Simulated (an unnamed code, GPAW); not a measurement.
# Cutoff, mesh and smearing for a 10-layer slab of Al(110)

How do cutoff, mesh, smearing and the dipole layer change the work function of a 10-layer slab of Al(110)?

Method: unnamed-code plane waves; slab in vacuum with a dipole correction, relaxation, in the first sound run; inputs show where later runs differ, in GPAW 26.7.0 and the unnamed code.

Most raw output is cut from this account.

**1. The structure**

The cell holds 10 atoms: 10 Al. Cell: a = 4.050 Å, b = 2.864 Å, c = 28.887 Å, α = 90.0°, β = 90.0°, γ = 90.0°. Vacuum lies along c.

**2. Relaxation**

Forces are removed first; all later runs use this geometry. The lowest 5 atoms are held at bulk positions and keep their forces.

Input file input.yaml:

```yaml
crystal:
  lattice:
    - [4.05, 0.0, 0.0]
    - [0.0, 2.8637824638, 0.0]
    - [0.0, 0.0, 28.8870210871]
  atoms:
    - { symbol: Al, position: [0.5, 0.5, 0.2769409825] }
    - { symbol: Al, position: [0.0, 0.0, 0.326509653] }
    - { symbol: Al, position: [0.5, 0.5, 0.3760783236] }
    - { symbol: Al, position: [0.0, 0.0, 0.4256469942] }
    - { symbol: Al, position: [0.5, 0.5, 0.4752156647] }
    - { symbol: Al, position: [0.0, 0.0, 0.5247843353] }
    - { symbol: Al, position: [0.5, 0.5, 0.5743530058] }
    - { symbol: Al, position: [0.0, 0.0, 0.6239216764] }
    - { symbol: Al, position: [0.5, 0.5, 0.673490347] }
    - { symbol: Al, position: [0.0, 0.0, 0.7230590175] }
kpoints:
  mp_grid: { grid: [8, 11, 1] }
hamiltonian:
  xc: pbe
scf:
  occupations: { method: fermi_dirac, width: 0.1 }
efield:
  axis: 3
  dipole_correction: true
  ramp_width: 0.05
relax:
  f_tol: 0.02
  max_steps: 60
  constraints: [{ sites: [0, 1, 2, 3, 4] }]
output:
  write_potential: true
  write_density: true
  volumetric_format: npy
```

Run with:

```console
$ dft run input.yaml --threads 4 --pin off --max-ram 8192MiB --backend cpu --events-out ev --progress --plain --runs-dir out
```

Elapsed: 18 s, on 4 threads of Arm Neoverse V1, shared host; peak memory 0.68 GiB; 70 s of CPU time.

Relaxation path:

```
step  energy less that of the first step (eV)  largest force component (eV/Å)
   1                                   0.0000                          0.2349
   2                                  -0.0155                          0.0627
   3                                  -0.0163                          0.0035
```

The run keeps the 4 symmetry operations that it works with, so distortions that break them were not tested.

The atoms that moved most (Å):

```csv
atom,dx,dy,dz,length
Al10,0.000,0.000,-0.100,0.100
Al7,0.000,0.000,0.032,0.032
Al8,0.000,0.000,-0.024,0.024
Al6,0.000,0.000,0.016,0.016
Al9,0.000,0.000,0.012,0.012
```

The relaxed structure:

```
Al
1.0
     4.05000    0.00000    0.00000
     0.00000    2.86378    0.00000
     0.00000    0.00000   28.88702
Al
10
Direct
  0.50000 0.50000 0.27694
  0.00000 0.00000 0.32651
  0.50000 0.50000 0.37608
  0.00000 0.00000 0.42565
  0.50000 0.50000 0.47522
  0.00000 0.00000 0.52533
  0.50000 0.50000 0.57546
  0.00000 0.00000 0.62309
  0.50000 0.50000 0.67390
  0.00000 0.00000 0.71961
```

Numbers from this step:

| Item | Value |
| --- | --- |
| free energy | -5373.6525 eV |
| smearing term TS | 0.1434 eV |
| symmetry operations | 4 |
| upper work function | 4.062 eV |
| lower work function | 4.059 eV |
| dipole along the normal | -1.87e-4 e·Å |
| dipole field | -1.01e-4 V/Å |
| vacuum level above | 5.965 eV |
| vacuum level below | 5.962 eV |

The electrostatic potential energy of an electron (with the applied field's), less the Fermi level, planar mean oscillates, so the rows of the table below give means over windows of 1.44 Å about each position, cut where the curve ends. Its maxima inside the range that stand out by 2 % of the span (Å: eV): 9.4: -4.11, 10.8: -4.12, 12.3: -4.12, 13.7: -4.12, 15.2: -4.11, 16.6: -4.20, 18.1: -4.15, 19.4: -4.23. Its minima: 8.7: -5.08, 10.1: -5.12, 11.6: -5.11, 13.0: -5.14, 14.4: -5.04, 15.9: -5.02, 17.3: -5.56, 18.8: -4.84, 20.1: -5.93.

Electrostatic potential energy of an electron (with the applied field's), less the Fermi level, planar mean against z; means over each step:

z (Å), electrostatic potential energy of an electron (with the applied field's), less the Fermi level, planar mean (eV) and a bar from the least value:
```
     0.72       4.06 ##############################
     2.16       4.06 ##############################
     3.60       4.06 ##############################
     5.04       4.02 ##############################
     6.48       2.81 ##########################
     7.92      -3.30 #####
     9.36      -4.58 #
    10.80      -4.59 #
    12.24      -4.59 #
    13.68      -4.58 #
    15.12      -4.54 #
    16.56      -4.69 
    18.00      -4.66 
    19.44      -4.79 
    20.88      -3.54 ####
    22.32       2.84 ##########################
    23.76       4.02 ##############################
    25.20       4.06 ##############################
    26.64       4.06 ##############################
    28.08       4.06 ##############################
```

The valence density, planar mean oscillates, so the rows of the table below give means over windows of 1.44 Å about each position, cut where the curve ends. Its maxima inside the range that stand out by 2 % of the span (Å: e/Å³): 8.8: 0.188, 10.1: 0.190, 11.6: 0.191, 13.0: 0.191, 14.4: 0.189, 15.9: 0.190, 17.3: 0.195, 18.8: 0.190, 20.1: 0.197. Its minima: 9.4: 0.172, 10.8: 0.172, 12.3: 0.172, 13.7: 0.171, 15.2: 0.169, 16.6: 0.174, 18.1: 0.173, 19.4: 0.177.

Table of valence density, planar mean by z; means over each step:

| z (Å) | valence density, planar mean (e/Å³) |
| --- | --- |
| 2.16 | 1.3e-6 |
| 3.60 | 4.1e-5 |
| 5.04 | 0.00131 |
| 6.48 | 0.0319 |
| 7.92 | 0.137 |
| 9.36 | 0.180 |
| 10.80 | 0.181 |
| 12.24 | 0.181 |
| 13.68 | 0.180 |
| 15.12 | 0.179 |
| 16.56 | 0.183 |
| 18.00 | 0.182 |
| 19.44 | 0.185 |
| 20.88 | 0.143 |
| 22.32 | 0.0315 |
| 23.76 | 0.00128 |
| 25.20 | 4.0e-5 |
| 26.64 | 1.3e-6 |

The relaxation lowered the energy of the cell by 0.0163 eV.

**3. Plane waves, PBE**

The work function is the vacuum plateau of the electrostatic potential less the Fermi level; a dipole layer lets the two faces have plateaus of their own.

This step: GPAW, PAW setups; slab in vacuum (GPAW 26.7.0).

Input file run.py:

```python
import json
import numpy as np
from ase import Atoms
from gpaw import GPAW, PW

slab = Atoms(
    ['Al', 'Al', 'Al', 'Al', 'Al', 'Al', 'Al', 'Al', 'Al', 'Al'],
    positions=[
        [2.02500, 1.43189, 8.00000],
        [0.00000, 0.00000, 9.43189],
        [2.02500, 1.43189, 10.86378],
        [0.00000, 0.00000, 12.29567],
        [2.02500, 1.43189, 13.72756],
        [0.00000, 0.00000, 15.17517],
        [2.02500, 1.43189, 16.62325],
        [-0.00000, 0.00000, 17.99928],
        [2.02500, 1.43189, 19.46691],
        [-0.00000, 0.00000, 20.78743]],
    cell=[[4.05, 0.0, 0.0], [0.0, 2.86378, 0.0], [0.0, 0.0, 28.88702]],
    pbc=[True, True, False])

slab.calc = GPAW(mode=PW(400), xc='PBE', kpts={'size': (8, 11, 1), 'gamma': True},
                 occupations={'name': 'fermi-dirac', 'width': 0.1}, nbands='140%',
                 convergence={'density': 1e-05}, maxiter=200,
                 poissonsolver={'dipolelayer': 'xy'},
                 symmetry={'tolerance': 1e-3}, txt='slab.txt')
result = {}
energy = slab.get_potential_energy()
fermi = slab.calc.get_fermi_level()
v = slab.calc.get_electrostatic_potential().mean((0, 1)) - fermi
n = slab.calc.get_pseudo_density().mean((0, 1))
L = slab.cell[2, 2]
z = np.arange(len(v)) * L / len(v)
low, high = slab.positions[:, 2].min(), slab.positions[:, 2].max()
below, above = np.interp([low - 5.8, high + 5.8], z, v)
slopes = [np.interp(x, z, np.gradient(v, z)) for x in (low - 5.8, high + 5.8)]
eps = np.array([[slab.calc.get_eigenvalues(k, s) for k in range(len(slab.calc.get_ibz_k_points()))]
                for s in range(slab.calc.get_number_of_spins())]) - fermi
top, bottom = eps[eps < 0].max(), eps[eps > 0].min()
dipole = slab.get_dipole_moment()[2]
print(f'energy {energy:.4f} eV, Fermi level {fermi:.4f} eV, dipole {dipole:.5f} e A')
print(f'potential 5.8 A off the faces, from the Fermi level: lower {below:.4f} eV, upper {above:.4f} eV')
print(f'slope of the potential there: lower {slopes[0]:.5f}, upper {slopes[1]:.5f} eV/A')
print(f'nearest levels on the mesh: {top:.4f} and {bottom:.4f} eV')
print('magnetic moment', round(slab.get_magnetic_moment(), 3))
result.update(energy=energy, fermi=fermi, dipole=dipole, below=below, above=above, slopes=slopes, edges=[top, bottom],
              z=z.tolist(), v=v.tolist(), n=n.tolist(), positions=slab.positions.tolist(),
              forces=slab.get_forces(apply_constraint=False).tolist(), moments=slab.get_magnetic_moments().tolist())
json.dump(result, open('result.json', 'w'))
```

Run with:

```console
$ OMP_NUM_THREADS=1 OPENBLAS_NUM_THREADS=1 python run.py
```

This step gave:

```yaml
dipole_along_the_normal: -2.83e-4 e·Å
levels_nearest_the_fermi_level_on_the_mesh: -0.01102, 0.006556 eV from the Fermi level
upper_work_function: 4.064 eV
lower_work_function: 4.061 eV
```

The electrostatic potential energy of an electron (without an applied field's), less the Fermi level, planar mean oscillates, so the rows of the table below give means over windows of 1.39 Å about each position, cut where the curve ends. Its maxima inside the range that stand out by 2 % of the span (Å: eV): 8.7: -5.02, 10.2: -5.02, 11.6: -5.01, 13.1: -5.05, 14.4: -4.90, 15.9: -4.91, 17.3: -5.55, 18.7: -4.69, 20.1: -6.09. Its minima: 8.0: -8.92, 9.4: -9.35, 10.9: -9.30, 12.3: -9.37, 13.7: -9.35, 15.2: -9.35, 16.6: -9.40, 18.0: -9.41, 19.5: -9.52, 20.8: -9.16.

Electrostatic potential energy of an electron (without an applied field's), less the Fermi level, planar mean against z; means over each step:

z (Å), electrostatic potential energy of an electron (without an applied field's), less the Fermi level, planar mean (eV) and a bar from the least value:
```
     0.69       4.06 ##############################
     2.08       4.06 ##############################
     3.48       4.06 ##############################
     4.87       4.04 ##############################
     6.26       3.35 ############################
     7.65      -4.59 ########
     9.04      -7.05 ##
    10.43      -7.07 ##
    11.82      -7.05 ##
    13.21      -7.06 ##
    14.60      -6.95 ##
    15.99      -6.94 ##
    17.38      -7.45 #
    18.77      -6.79 ###
    20.16      -7.78 
    21.55      -1.49 ################
    22.94       3.79 #############################
    24.33       4.05 ##############################
    25.72       4.06 ##############################
    27.11       4.06 ##############################
    28.50       4.06 ##############################
```

The pseudo valence density, planar mean oscillates, so the rows of the table below give means over windows of 1.5 Å about each position, cut where the curve ends. Its maxima inside the range that stand out by 2 % of the span (Å: e/Å³): 7.7: 0.123, 8.8: 0.200, 10.1: 0.201, 11.6: 0.203, 13.1: 0.202, 14.6: 0.199, 15.8: 0.200, 17.3: 0.208, 18.8: 0.200, 20.1: 0.211, 21.2: 0.128. Its minima: 7.9: 0.114, 9.4: 0.148, 10.9: 0.149, 12.2: 0.153, 13.7: 0.147, 15.2: 0.146, 16.7: 0.154, 18.0: 0.150, 19.5: 0.154, 21.0: 0.123.

The pseudo valence density, planar mean by z; means over each step:

| z (Å) | pseudo valence density, planar mean (e/Å³) |
| --- | --- |
| 2.25 | 1.7e-6 |
| 3.75 | 6.1e-5 |
| 5.25 | 0.00227 |
| 6.75 | 0.0510 |
| 8.25 | 0.157 |
| 9.75 | 0.181 |
| 11.25 | 0.181 |
| 12.75 | 0.180 |
| 14.25 | 0.179 |
| 15.75 | 0.179 |
| 17.25 | 0.182 |
| 18.75 | 0.181 |
| 20.25 | 0.174 |
| 21.75 | 0.0731 |
| 23.25 | 0.00453 |
| 24.75 | 1.2e-4 |
| 26.25 | 3.4e-6 |

Force by atom:

```csv
atom,x (eV/Å),y (eV/Å),z (eV/Å),size
Al1,0.000,0.000,0.239,0.239
Al2,0.000,0.000,-0.123,0.123
Al3,0.000,0.000,0.039,0.039
Al4,0.000,0.000,-0.131,0.131
Al5,0.000,0.000,-0.031,0.031
Al6,0.000,0.000,-0.004,0.004
Al7,0.000,0.000,0.002,0.002
Al8,0.000,0.000,-0.003,0.003
Al9,0.000,0.000,0.005,0.005
Al10,0.000,0.000,0.007,0.007
```

The potential is flat to 1.2e-4 eV/Å where it is read, so the vacuum is wide enough. The geometry is the other program's minimum; here the largest force on a free atom is 0.0072 eV/Å.

**4. Cutoff 200**

The cutoff limits how sharply the smooth valence waves can vary, which tells mostly near the atoms.

run.py, as its differences from that of step 3:

```diff
@@ -21,3 +21,3 @@
 
-slab.calc = GPAW(mode=PW(400), xc='PBE', kpts={'size': (8, 11, 1), 'gamma': True},
+slab.calc = GPAW(mode=PW(200), xc='PBE', kpts={'size': (8, 11, 1), 'gamma': True},
                  occupations={'name': 'fermi-dirac', 'width': 0.1}, nbands='140%',
```

The run finished. A setting was moved off its sound value on purpose, so it serves as a test and not as the result.

The fault put into the input: a cutoff under that of the base run: the energy of the cell lies 0.035 eV from the base value (ecut = 200).

Side by side:

```
                quantity  this run  sound run  difference
upper work function (eV)    4.0641     4.0644     -2.6e-4
lower work function (eV)    4.0608     4.0610     -2.4e-4
```

**5. Cutoff 300**

run.py, as its differences from that of step 4:

```diff
@@ -21,3 +21,3 @@
 
-slab.calc = GPAW(mode=PW(200), xc='PBE', kpts={'size': (8, 11, 1), 'gamma': True},
+slab.calc = GPAW(mode=PW(300), xc='PBE', kpts={'size': (8, 11, 1), 'gamma': True},
                  occupations={'name': 'fermi-dirac', 'width': 0.1}, nbands='140%',
```

The run finished. A setting was moved off its sound value on purpose, so it serves as a test and not as the result.

The fault put into the input: a cutoff under that of the base run: the energy of the cell lies 0.0076 eV from the base value (ecut = 300).

Side by side:

```
                quantity  this run  sound run  difference
upper work function (eV)    4.0644     4.0644     -7.5e-6
lower work function (eV)    4.0610     4.0610     -5.1e-6
```

**6. Cutoff 700: ecut = 700**

run.py, as its differences from that of step 5:

```diff
@@ -21,3 +21,3 @@
 
-slab.calc = GPAW(mode=PW(300), xc='PBE', kpts={'size': (8, 11, 1), 'gamma': True},
+slab.calc = GPAW(mode=PW(700), xc='PBE', kpts={'size': (8, 11, 1), 'gamma': True},
                  occupations={'name': 'fermi-dirac', 'width': 0.1}, nbands='140%',
```

Numbers from this step:

```
dipole along the normal                    : -2.85e-4 e·Å
levels nearest the Fermi level on the mesh : -0.01097, 0.006538 eV from the Fermi level
upper work function                        : 4.065 eV
```

The electrostatic potential energy of an electron (without an applied field's), less the Fermi level, planar mean oscillates, so the rows of the table below give means over windows of 1.44 Å about each position, cut where the curve ends. Its maxima inside the range that stand out by 2 % of the span (Å: eV): 8.7: -5.00, 10.1: -5.04, 11.6: -5.01, 13.0: -5.02, 14.4: -4.90, 15.9: -4.88, 17.3: -5.55, 18.7: -4.71, 20.1: -6.09. Its minima: 8.0: -8.92, 9.5: -9.33, 10.9: -9.30, 12.4: -9.28, 13.8: -9.24, 15.2: -9.36, 16.6: -9.44, 18.1: -9.31, 19.5: -9.52, 20.7: -9.13.

The electrostatic potential energy of an electron (without an applied field's), less the Fermi level, planar mean by z; means over each step:

| z (Å) | electrostatic potential energy of an electron (without an applied field's), less the Fermi level, planar mean (eV) |
| --- | --- |
| 0.72 | 4.06 |
| 2.16 | 4.06 |
| 3.60 | 4.06 |
| 5.04 | 4.02 |
| 6.48 | 2.83 |
| 7.92 | -5.81 |
| 9.36 | -7.07 |
| 10.80 | -7.07 |
| 12.24 | -7.08 |
| 13.68 | -7.07 |
| 15.12 | -7.03 |
| 16.56 | -7.18 |
| 18.00 | -7.15 |
| 19.44 | -7.29 |
| 20.88 | -6.04 |
| 22.32 | 2.86 |
| 23.76 | 4.03 |
| 25.20 | 4.06 |
| 26.64 | 4.06 |
| 28.08 | 4.06 |

The pseudo valence density, planar mean oscillates, so the rows of the table below give means over windows of 1.44 Å about each position, cut where the curve ends. Its maxima inside the range that stand out by 2 % of the span (Å: e/Å³): 7.7: 0.123, 8.8: 0.200, 10.1: 0.202, 11.6: 0.203, 13.0: 0.202, 14.4: 0.200, 15.9: 0.201, 17.3: 0.208, 18.8: 0.200, 20.1: 0.212, 21.2: 0.128. Its minima: 7.9: 0.115, 9.5: 0.149, 10.9: 0.149, 12.4: 0.150, 13.8: 0.149, 15.2: 0.148, 16.7: 0.154, 18.0: 0.150, 19.4: 0.154, 20.9: 0.121.

Table of pseudo valence density, planar mean by z; means over each step:

z (Å), pseudo valence density, planar mean (e/Å³) and a bar:
```
     2.16      0.000 
     3.60      0.000 
     5.04      0.001 
     6.48      0.032 #####
     7.92      0.136 ######################
     9.36      0.180 #############################
    10.80      0.181 #############################
    12.24      0.181 #############################
    13.68      0.180 #############################
    15.12      0.179 #############################
    16.56      0.183 ##############################
    18.00      0.182 #############################
    19.44      0.186 ##############################
    20.88      0.142 #######################
    22.32      0.032 #####
    23.76      0.001 
    25.20      0.000 
    26.64      0.000
```

Force by atom:

| atom | x (eV/Å) | y (eV/Å) | z (eV/Å) | size |
| --- | --- | --- | --- | --- |
| Al1 | 0.000 | 0.000 | 0.240 | 0.240 |
| Al2 | 0.000 | 0.000 | -0.123 | 0.123 |
| Al3 | 0.000 | 0.000 | 0.039 | 0.039 |
| Al4 | 0.000 | 0.000 | -0.131 | 0.131 |
| Al5 | 0.000 | 0.000 | -0.031 | 0.031 |
| Al6 | 0.000 | 0.000 | -0.004 | 0.004 |
| Al7 | 0.000 | 0.000 | 0.002 | 0.002 |
| Al8 | 0.000 | 0.000 | -0.003 | 0.003 |
| Al9 | 0.000 | 0.000 | 0.005 | 0.005 |
| Al10 | 0.000 | 0.000 | 0.007 | 0.007 |

The upper face's work function is 4.065 eV, against 4.064 eV in the first plane-wave PBE run at this geometry.

**7. K mesh 3×4**

The mesh in the plane samples the bands: a metal's Fermi level needs it dense, and band edges must lie on it.

run.py, as its differences from that of step 6:

```diff
@@ -21,3 +21,3 @@
 
-slab.calc = GPAW(mode=PW(700), xc='PBE', kpts={'size': (8, 11, 1), 'gamma': True},
+slab.calc = GPAW(mode=PW(400), xc='PBE', kpts={'size': (3, 4, 1), 'gamma': True},
                  occupations={'name': 'fermi-dirac', 'width': 0.1}, nbands='140%',
```

The run finished with changed settings (kpts = [3, 4]); it serves as a test.

Side by side:

| quantity | this run | sound run | difference |
| --- | --- | --- | --- |
| upper work function (eV) | 4.0925 | 4.0644 | 0.0281 |
| lower work function (eV) | 4.0941 | 4.0610 | 0.0331 |

One result that differs is the lower work function, 4.09 eV against 4.06 eV.

**8. K mesh 5×7**

run.py, as its differences from that of step 7:

```diff
@@ -21,3 +21,3 @@
 
-slab.calc = GPAW(mode=PW(400), xc='PBE', kpts={'size': (3, 4, 1), 'gamma': True},
+slab.calc = GPAW(mode=PW(400), xc='PBE', kpts={'size': (5, 7, 1), 'gamma': True},
                  occupations={'name': 'fermi-dirac', 'width': 0.1}, nbands='140%',
```

The run finished with changed settings (kpts = [5, 7]); it serves as a test.

Side by side:

```
                quantity  this run  sound run  difference
upper work function (eV)    4.1116     4.0644      0.0472
lower work function (eV)    4.1088     4.0610      0.0478
```

The two runs differ clearly in the lower work function: 4.11 eV against 4.06 eV.

**9. K mesh 12×16: kpts = [12, 16]**

run.py, as its differences from that of step 8:

```diff
@@ -21,3 +21,3 @@
 
-slab.calc = GPAW(mode=PW(400), xc='PBE', kpts={'size': (5, 7, 1), 'gamma': True},
+slab.calc = GPAW(mode=PW(400), xc='PBE', kpts={'size': (12, 16, 1), 'gamma': True},
                  occupations={'name': 'fermi-dirac', 'width': 0.1}, nbands='140%',
```

This step gave:

```yaml
dipole_along_the_normal: -7.75e-5 e·Å
levels_nearest_the_fermi_level_on_the_mesh: -0.01220, 0.003408 eV from the Fermi level
upper_work_function: 4.079 eV
lower_work_function: 4.078 eV
```

The electrostatic potential energy of an electron (without an applied field's), less the Fermi level, planar mean oscillates, so the rows of the table below give means over windows of 1.39 Å about each position, cut where the curve ends. Its maxima inside the range that stand out by 2 % of the span (Å: eV): 8.7: -5.03, 10.2: -5.04, 11.6: -5.02, 13.1: -5.03, 14.4: -4.87, 15.9: -4.89, 17.3: -5.55, 18.7: -4.70, 20.1: -6.09. Its minima: 8.0: -8.93, 9.4: -9.36, 10.9: -9.33, 12.3: -9.37, 13.7: -9.33, 15.2: -9.32, 16.6: -9.38, 18.0: -9.43, 19.5: -9.52, 20.8: -9.17.

Table of electrostatic potential energy of an electron (without an applied field's), less the Fermi level, planar mean by z; means over each step:

| z (Å) | electrostatic potential energy of an electron (without an applied field's), less the Fermi level, planar mean (eV) |
| --- | --- |
| 0.69 | 4.08 |
| 2.08 | 4.08 |
| 3.48 | 4.08 |
| 4.87 | 4.05 |
| 6.26 | 3.36 |
| 7.65 | -4.59 |
| 9.04 | -7.06 |
| 10.43 | -7.09 |
| 11.82 | -7.06 |
| 13.21 | -7.04 |
| 14.60 | -6.92 |
| 15.99 | -6.92 |
| 17.38 | -7.45 |
| 18.77 | -6.80 |
| 20.16 | -7.78 |
| 21.55 | -1.49 |
| 22.94 | 3.80 |
| 24.33 | 4.07 |
| 25.72 | 4.08 |
| 27.11 | 4.08 |
| 28.50 | 4.08 |

The upper face's work function is 4.079 eV, against 4.064 eV in the first plane-wave PBE run at this geometry.

[end of part 1 of 2]

[Logs are printed without paths, hosts, clocks, repeated set-up lines and the standing remarks that a program may print on its own settings, such as how far it seeks lower states.]

[Hosts, paths, dates, database ids (printed as entryN), source tags and the programs' standing remarks are cut or masked in the printed files.]
